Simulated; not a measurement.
# Simulated STM of Al(110)-(3x1)-Cu surface alloy, part 3 of 4

Aim: Tersoff-Hamann images and vacuum spectra of Al(110)-(3x1)-Cu surface alloy.

Plane-wave DFT, PBE, built-in PAW (the session's first sound run).

So far, work function, upper face (eV): step 2 (relaxation) 4.17; step 3 (band densities for the images) 4.21.

## Step 4: Another functional: hamiltonian.xc = "r2scan"

This step: plane-wave DFT, r2SCAN, built-in PAW; Tersoff-Hamann images, but for the change named below.

The geometry is kept and the functional is r2SCAN; other changes against the main runs: but for the change named below files and cutoff 420 → 500.

Contents of input.yaml:

```yaml
crystal:
  lattice:
    - [4.05, 0.0, 0.0]
    - [0.0, 8.5913473914, 0.0]
    - [0.0, 0.0, 23.2035649276]
  atoms:
    - { symbol: Al, position: [0.0, 1.7e-09, 0.3663230209] }
    - { symbol: Al, position: [0.0, 0.3333333317, 0.3663230209] }
    - { symbol: Al, position: [0.0, 0.6666666667, 0.3663230209] }
    - { symbol: Al, position: [0.5, 0.1666666667, 0.4280329882] }
    - { symbol: Al, position: [0.5, 0.5000000017, 0.4280329882] }
    - { symbol: Al, position: [0.5, 0.8333333317, 0.4280329882] }
    - { symbol: Al, position: [0.0, -0.0015621045, 0.4873353728] }
    - { symbol: Al, position: [0.0, 0.3348954379, 0.4873353728] }
    - { symbol: Al, position: [0.0, 0.6666666667, 0.4856733287] }
    - { symbol: Al, position: [0.5, 0.1666666667, 0.5495005046] }
    - { symbol: Al, position: [0.5, 0.50420455, 0.5543115274] }
    - { symbol: Al, position: [0.5, 0.8291287833, 0.5543115274] }
    - { symbol: Al, position: [0.0, -0.0034388564, 0.6061924925] }
    - { symbol: Al, position: [0.0, 0.3367721897, 0.6061924925] }
    - { symbol: Cu, position: [0.0, 0.6666666667, 0.5912118902] }
kpoints:
  mp_grid: { grid: [16, 8, 1] }
hamiltonian:
  xc: r2scan
scf:
  occupations: { method: fermi_dirac, width: 0.05 }
  convergence: { dr2_threshold: 1.0e-09 }
  n_extra_bands: 30
efield:
  axis: 3
  dipole_correction: true
  ramp_position: 0.97
  ramp_width: 0.06
output:
  band_densities: [{ e_range: [-1.0, 0] }, { e_range: [0, 1.0] }]
  write_potential: true
  write_density: true
  volumetric_format: npy
```

Command:

```
> dft run input.yaml --threads 4 --pin off --max-ram 6144MiB --backend cpu --events-out ev --progress --plain --runs-dir out
```

Numbers of over 12 decimals in the logs are rounded to 6 here.

The log of the run:

```text
[...]
Crystal: 15 atoms, lattice volume = 807.367 Å³
Basis set: ecut = 500 eV, 20597 PW (Γ), exchange–correlation on 120×256×720 points (64 copies of the dense FFT grid, shifted against one another)
Bands: 61, of which v1, the nominal top of the filled ones, is band 31 counted from 1 (30 counted from 0)
Symmetry: 4 space group operations
[...]
k-points: 45 of 128
[...]
SCF iter   1: F=—  HF=-14192.285013 eV  |F-HF|=—  |Δ(HF+E_count)|=         —  Δρ=6.56e-3  dr2=2.92e-1  dr2_τ=4.96e-2  ethr=1.77e-3  p=-0.025 e·Å  D=-5.70e-3 V/Å  ΔV_dip=0.13 eV  dr2_dipole=7.04e-3  V_vac-E_F(+/−)=4.13/4.00 eV  ⟨swp⟩=7.9  Hψ=14902  notcnv=0  defer=566
[...]
SCF iter  12: F=-14192.357570 eV  HF=-14192.357570 eV  |F-HF|=7.28e-12  |Δ(HF+E_count)|=  1.29e-10  Δρ=2.39e-8  dr2=3.92e-12  dr2_τ=3.80e-14  ethr=1.00e-12  p=-0.037 e·Å  D=-8.21e-3 V/Å  ΔV_dip=0.19 eV  dr2_dipole=2.51e-14  V_vac-E_F(+/−)=4.27/4.08 eV  ⟨swp⟩=5.2  Hψ=8095  notcnv=0
SCF 1 converged in 12 iterations: F = -14192.357570 eV  dr2 = 3.92e-12
[...]
SCF converged after 12 iterations
an eigenvalue changed by more than its tolerance at an iteration that met the thresholds in force, so the SCF went on 1 time: the last check found none over its tolerance
Free energy (F): -14192.357570 eV
[...]
Internal energy: -14192.311106 eV  (E = F + TS)
E sigma→0 (E₀):  -14192.334338 eV
Entropy (-TS):   -0.046464 eV (-3.098 meV/atom)
Fermi energy:    -0.337946 eV
Dipole field:    D = -0.008213 V/Å  (p = -0.036646 e·Å, saw-weighted, corrected)
Work function:   Φ+ = 4.2724 eV   Φ− = 4.0818 eV
[...]
--- Band table (eV; the first three rows and the last of 45) ---
  k-point 0: bands = [... 27 lower, -0.8457, -0.7895, -0.7377, -0.4960, 0.6857, 0.8413, 0.9133, 1.0536, ... 26 higher]
  k-point 1: bands = [... 27 lower, -0.8461, -0.5078, -0.3009, -0.0464, 0.4307, 0.5197, 0.6073, 0.8677, ... 26 higher]
  k-point 2: bands = [... 27 lower, -0.6716, -0.3293, -0.0404, 0.0971, 0.1861, 0.2859, 0.6082, 0.9736, ... 26 higher]
  k-point 44: bands = [... 27 lower, -2.5756, -1.8105, -1.2509, -1.1413, -0.7078, 0.3828, 0.5108, 0.7418, ... 26 higher]
--- Band densities, each state counted as filled ---
  window                                       electrons  max residual (eV)  cut levels
  e_range: [-1, 0]                              6.140625             2.1e-6           0
  e_range: [0, 1]                               6.531250             4.6e-4           0
```

Elapsed: 1.7 min, on 4 threads of Intel Xeon Platinum 8488C (Sapphire Rapids), shared host; peak memory 4.8 GiB; 6.9 min of CPU time.

Numbers from this step:

- energy at zero smearing: -14192.3343 eV
- work function, upper face: 4.272 eV
- work function, lower face: 4.082 eV
- dipole along the normal: -0.03665 e·Å
- decay constant at -1 V: 1.142 Å⁻¹
- decay constant at +1 V: 1.068 Å⁻¹
- step between the vacuum levels: 0.1906 eV

Tip height over the top atom over a1 and a2. Constant current at the density 8.781e-05 e/Å^3, sample bias -1 V.

Ten even steps from '_' (2.88 Å) to '@' (3.74 Å):
```
@@@@@@@@@@@@@@%%%%%%######**********######%%%%%%@@@@@@@@@@@@
@@@@@@@@@@%%%%%%######******************######%%%%%%@@@@@@@@
%%%%%%%%%%%%######****++++++++==++++++++****######%%%%%%%%%%
##########******++++++====----------====++++++******########
**********++++++====----::::::::::::::----====++++++********
++++++++++======----::::......__......::::----======++++++++
============----::::....______________....::::----==========
==========------::::....______________....::::------========
++++========------::::....__________....::::------========++
++++++++++++======----::::..........::::----======++++++++++
####**********++++====------::::::------====++++**********##
%%%%%%########******++++==============++++******########%%%%
@@@@%%%%%%%%%%######******++++++++++******######%%%%%%%%%%@@
@@@@@@@@@@@@%%%%%%######**************######%%%%%%@@@@@@@@@@
@@@@@@@@@@@@@@%%%%%%########******########%%%%%%@@@@@@@@@@@@
@@@@@@@@@@@@@@%%%%%%%%##################%%%%%%%%@@@@@@@@@@@@
@@@@@@@@@@@@@@%%%%%%%%##################%%%%%%%%@@@@@@@@@@@@
@@@@@@@@@@@@@@%%%%%%######################%%%%%%@@@@@@@@@@@@
@@@@@@@@@@@@@@%%%%%%######################%%%%%%@@@@@@@@@@@@
@@@@@@@@@@@@@@%%%%%%%%##################%%%%%%%%@@@@@@@@@@@@
@@@@@@@@@@@@@@%%%%%%%%##################%%%%%%%%@@@@@@@@@@@@
@@@@@@@@@@@@@@%%%%%%########******########%%%%%%@@@@@@@@@@@@
```
Columns: a1 from 0 to 0.967; rows upwards: a2 from 0 to 0.984.

Tip height over the top atom over a1 and a2. Constant current at the density 1.343e-04 e/Å^3, sample bias +1 V.

Ten even steps from '_' (3.10 Å) to '@' (3.70 Å):
```
@@@@@@@@@@@@@@%%%%%%%%##################%%%%%%%%@@@@@@@@@@@@
@@@@@@@@%%%%%%%%##########**********##########%%%%%%%%@@@@@@
%%%%%%##########********++++++++++++++********##########%%%%
**********++++++++==========================++++++++********
============----------::::::::::::::::::----------==========
--------::::::::::............__............::::::::::------
::::::::::..........______________________..........::::::::
::::::::..........__________________________..........::::::
::::::::::::::........__________________........::::::::::::
--------------::::::::..................::::::::------------
++++++++++==========----------------------==========++++++++
########********++++++++++==========++++++++++********######
%%%%%%%%%%%%########**********************########%%%%%%%%%%
@@@@@@@@@@@@%%%%%%%%######################%%%%%%%%@@@@@@@@@@
@@@@@@@@@@@@@@%%%%%%%%##################%%%%%%%%@@@@@@@@@@@@
@@@@@@@@@@@@@@%%%%%%%%##################%%%%%%%%@@@@@@@@@@@@
@@@@@@@@@@%%%%%%%%##########******##########%%%%%%%%@@@@@@@@
%%%%%%%%%%%%%%########******************########%%%%%%%%%%%%
%%%%%%%%%%%%%%%%########**************########%%%%%%%%%%%%%%
@@@@@@@@@@%%%%%%%%##########******##########%%%%%%%%@@@@@@@@
@@@@@@@@@@@@@@%%%%%%%%##################%%%%%%%%@@@@@@@@@@@@
@@@@@@@@@@@@@@%%%%%%%%##################%%%%%%%%@@@@@@@@@@@@
```
Columns: a1 from 0 to 0.967; rows upwards: a2 from 0 to 0.984.

The work function comes to 4.27 eV, +0.07 eV from the first level.

## Step 5: Another functional: hamiltonian.xc = "rpbe"

This step: plane-wave DFT, RPBE, built-in PAW; Tersoff-Hamann images, but for the change named below.

The geometry is kept and the functional is RPBE; other changes against the main runs: but for the change named below files.

Edit input.yaml of step 4 so:

```diff
@@ -24,3 +24,3 @@
 hamiltonian:
-  xc: r2scan
+  xc: rpbe
 scf:
```

The log of the run:

```text
[...]
Crystal: 15 atoms, lattice volume = 807.367 Å³
Basis set: ecut = 420 eV, 15773 PW (Γ)
Bands: 61, of which v1, the nominal top of the filled ones, is band 31 counted from 1 (30 counted from 0)
Symmetry: 4 space group operations
[...]
k-points: 45 of 128
[...]
SCF iter   1: F=—  HF=-14192.979119 eV  |F-HF|=—  |Δ(HF+E_count)|=         —  Δρ=1.56e-3  dr2=5.85e-2  ethr=1.77e-3  p=-0.025 e·Å  D=-5.70e-3 V/Å  ΔV_dip=0.13 eV  dr2_dipole=4.07e-3  V_vac-E_F(+/−)=4.04/3.91 eV  ⟨swp⟩=8.3  Hψ=14784  notcnv=0  defer=576
[...]
SCF iter  10: F=-14192.972227 eV  HF=-14192.972227 eV  |F-HF|=3.04e-10  |Δ(HF+E_count)|=   1.85e-8  Δρ=1.92e-7  dr2=3.35e-10  ethr=1.64e-12  p=-0.031 e·Å  D=-6.85e-3 V/Å  ΔV_dip=0.16 eV  dr2_dipole=1.49e-11  V_vac-E_F(+/−)=4.12/3.96 eV  ⟨swp⟩=22.4  Hψ=18529  notcnv=0
SCF 1 converged in 10 iterations: F = -14192.972227 eV  dr2 = 3.35e-10
[...]
SCF converged after 10 iterations
Free energy (F): -14192.972227 eV
[...]
Internal energy: -14192.922222 eV  (E = F + TS)
E sigma→0 (E₀):  -14192.947225 eV
Entropy (-TS):   -0.050005 eV (-3.334 meV/atom)
Fermi energy:    -0.220126 eV
Dipole field:    D = -0.006854 V/Å  (p = -0.030579 e·Å, saw-weighted, corrected)
Work function:   Φ+ = 4.1230 eV   Φ− = 3.9640 eV
[...]
--- Band table (eV; the first three rows and the last of 45) ---
  k-point 0: bands = [... 27 lower, -0.6582, -0.6482, -0.5543, -0.3701, 0.6905, 0.8389, 0.9932, 1.0501, ... 26 higher]
  k-point 1: bands = [... 27 lower, -0.7105, -0.3761, -0.1464, 0.0601, 0.4362, 0.6274, 0.6459, 0.8746, ... 26 higher]
  k-point 2: bands = [... 27 lower, -0.5166, -0.2334, 0.0555, 0.1825, 0.2289, 0.4060, 0.6697, 0.9717, ... 26 higher]
  k-point 44: bands = [... 27 lower, -2.3750, -1.5700, -1.0724, -1.0678, -0.5249, 0.4434, 0.5922, 0.6683, ... 26 higher]
--- Band densities, each state counted as filled ---
  window                                       electrons  max residual (eV)  cut levels
  e_range: [-1, 0]                              6.609375             7.6e-6           0
  e_range: [0, 1]                               6.875000             5.0e-4           0
```

Elapsed: 46 s, on 4 threads; peak memory 3 GiB.

Numbers from this step:

```yaml
energy_at_zero_smearing: -14192.9472 eV
work_function_upper_face: 4.123 eV
work_function_lower_face: 3.964 eV
dipole_along_the_normal: -0.03058 e·Å
decay_constant_at_minus_1_v: 1.077 Å⁻¹
decay_constant_at_plus_1_v: 1.010 Å⁻¹
step_between_the_vacuum_levels: 0.1590 eV
```

Tip height over the top atom over a1 and a2. Constant current at the density 1.079e-04 e/Å^3, sample bias -1 V.

Ten even steps from '_' (2.85 Å) to '@' (3.75 Å), each cell a mean:
```
@@@@@@@@@@@@%%%%%%######**************######%%%%%%@@@@@@@@@@
@@@@%%%%%%%%%%######******++++++++++******######%%%%%%%%%%@@
%%%%%%%%######******++++==============++++******######%%%%%%
######********++++======----::::::----======++++********####
******++++++++====----::::..........::::----====++++++++****
++++++++======----::::....__________....::::----======++++++
============----::::....______________....::::----==========
============----::::....______________....::::----==========
++++++++======----::::......______......::::----======++++++
********++++++====----::::::......::::::----====++++++******
######********++++++====------::------====++++++********####
%%%%%%%%########****++++++==========++++++****########%%%%%%
@@@@@@%%%%%%%%######******++++++++++******######%%%%%%%%@@@@
@@@@@@@@@@@@%%%%%%######**************######%%%%%%@@@@@@@@@@
@@@@@@@@@@@@@@%%%%%%########******########%%%%%%@@@@@@@@@@@@
@@@@@@@@@@@@@@%%%%%%%%##################%%%%%%%%@@@@@@@@@@@@
@@@@@@@@@@@@@@%%%%%%######################%%%%%%@@@@@@@@@@@@
@@@@@@@@@@@@@@%%%%%%##########**##########%%%%%%@@@@@@@@@@@@
@@@@@@@@@@@@@@%%%%%%##########**##########%%%%%%@@@@@@@@@@@@
@@@@@@@@@@@@@@%%%%%%######################%%%%%%@@@@@@@@@@@@
@@@@@@@@@@@@@@%%%%%%%%##################%%%%%%%%@@@@@@@@@@@@
@@@@@@@@@@@@@@%%%%%%########******########%%%%%%@@@@@@@@@@@@
```
Columns: a1 from 0 to 0.967; rows upwards: a2 from 0 to 0.967.

Tip height over the top atom over a1 and a2. Constant current at the density 1.745e-04 e/Å^3, sample bias +1 V.

Ten even steps from '_' (3.05 Å) to '@' (3.72 Å), each cell a mean:
```
@@@@@@@@@@@@%%%%%%%%######################%%%%%%%%@@@@@@@@@@
%%%%%%%%%%%%%%########******************########%%%%%%%%%%%%
############********++++++++++++++++++++++********##########
++++++++++++++========------------------========++++++++++++
==========--------::::::::::......::::::::::--------========
----::::::::::::........______________........::::::::::::--
::::::::::........__________________________........::::::::
::::::::::........__________________________........::::::::
------::::::::::..........__________..........::::::::::----
==========--------::::::::::......::::::::::--------========
++++++++++++++++======------------------======++++++++++++++
##############********++++++++++++++++++********############
%%%%%%%%%%%%%%########******************########%%%%%%%%%%%%
@@@@@@@@@@@@%%%%%%%%######################%%%%%%%%@@@@@@@@@@
@@@@@@@@@@@@@@@@%%%%%%##################%%%%%%@@@@@@@@@@@@@@
@@@@@@@@@@@@@@%%%%%%######################%%%%%%@@@@@@@@@@@@
@@@@@@@@%%%%%%%%%%########**********########%%%%%%%%%%@@@@@@
%%%%%%%%%%%%%%########******************########%%%%%%%%%%%%
%%%%%%%%%%%%%%########******************########%%%%%%%%%%%%
@@@@@@@@@@%%%%%%%%########**********########%%%%%%%%@@@@@@@@
@@@@@@@@@@@@@@%%%%%%%%##################%%%%%%%%@@@@@@@@@@@@
@@@@@@@@@@@@@@@@%%%%%%##################%%%%%%@@@@@@@@@@@@@@
```
Columns: a1 from 0 to 0.967; rows upwards: a2 from 0 to 0.967.

The work function comes to 4.12 eV, -0.08 eV from the first level.

(Part 3 of 4 ends here.)

[Logs are printed without paths, hosts, clocks, repeated set-up lines and the standing remarks that a program may print on its own settings, such as how far it seeks lower states.]

[Hosts, paths, dates, database ids (printed as entryN), source tags and the programs' standing remarks are cut or masked in the printed files.]
